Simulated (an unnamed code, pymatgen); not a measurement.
## Powder indexing, worked

The list is the powder pattern of one crystalline phase, taken with Mo Kα (mean) X-rays, λ = 0.71073 Å. It contains Ba, Br and Li. Its calculated density is 4.51 g/cm³.

Calculated pattern (pymatgen): kinematic powder X-ray diffraction, neutral independent atoms without anomalous dispersion, Lorentz-polarisation factor of an unpolarised beam without monochromator, no thermal factor. Listed are lines of intensity 2 or more between 0° and 45°.

```tsv
2θ (°)	d (Å)	I
7.824	5.2090	3.5
11.073	3.6833	5.1
13.572	3.0074	100.0
15.684	2.6045	54.4
17.549	2.3295	2.2
19.239	2.1266	2.6
22.251	1.8417	41.6
26.155	1.5706	49.2
27.340	1.5037	15.2
31.672	1.3022	7.3
34.600	1.1950	20.9
35.528	1.1648	20.1
39.050	1.0633	14.7
41.524	1.0025	15.1
```

**Task.** Index the lines, give the cell and say what the absences tell of the space group.

Take 1/d² = (2 sin θ/λ)² for each line. The values are whole multiples N of one number, 0.036855 Å⁻², so the metric is cubic with N = h² + k² + l².

| 2θ (°) | 1/d² (Å⁻²) | N | hkl | a = d√N (Å) |
| --- | --- | --- | --- | --- |
| 7.824 | 0.03686 | 1 | 100 | 5.2088 |
| 11.073 | 0.07371 | 2 | 110 | 5.2090 |
| 13.572 | 0.11056 | 3 | 111 | 5.2091 |
| 15.684 | 0.14742 | 4 | 200 | 5.2090 |
| 17.549 | 0.18427 | 5 | 210 | 5.2091 |
| 19.239 | 0.22112 | 6 | 211 | 5.2091 |
| 22.251 | 0.29484 | 8 | 220 | 5.2090 |
| 26.155 | 0.40542 | 11 | 311 | 5.2089 |
| 27.340 | 0.44227 | 12 | 222 | 5.2089 |
| 31.672 | 0.58967 | 16 | 400 | 5.2090 |
| 34.600 | 0.70026 | 19 | 331 | 5.2089 |
| 35.528 | 0.73710 | 20 | 420 | 5.2090 |
| 39.050 | 0.88453 | 24 | 422 | 5.2090 |
| 41.524 | 0.99506 | 27 | 511, 333 | 5.2090 |

Cell: a = 5.2090 Å; volume 141.3 Å³.

In the true structure no condition holds for general hkl: the lattice is primitive. The space group sets no further condition on zones or rows. Absences alone leave P23, Pm-3, P432, P-43m and Pm-3m; intensities must choose among them.

The cell's mass is ρV/1.6605 = 384 u, which 1 × BaLiBr3 (383.98 u each) matches.

The structure behind the pattern is BaLiBr₃ in Pm-3m (no. 221):

```csv
site,atom,x,y,z
1a,Ba,0,0,0
3c,Br,1/2,0,1/2
1b,Li,1/2,1/2,1/2
```

The structure is made up (other elements in a known structure type) and was relaxed with DFT (PBE) in that symmetry; it need not be stable.

Wall times of the underlying runs (BaLiBr3), all on 4 threads of Arm Neoverse N1, shared host:

| program | run | level | atoms | k-mesh | cutoff | wall time |
| --- | --- | --- | --- | --- | --- | --- |
| pymatgen | X-ray powder pattern | – | – | – | – | 2 s |
| unnamed code | cell relaxation | PBE | 5 | 5×5×5 | 420 eV | 3.1 s |

[Logs are printed without paths, hosts, clocks, repeated set-up lines and the standing remarks that a program may print on its own settings, such as how far it seeks lower states.]

[A formula made up here can match a known compound.]
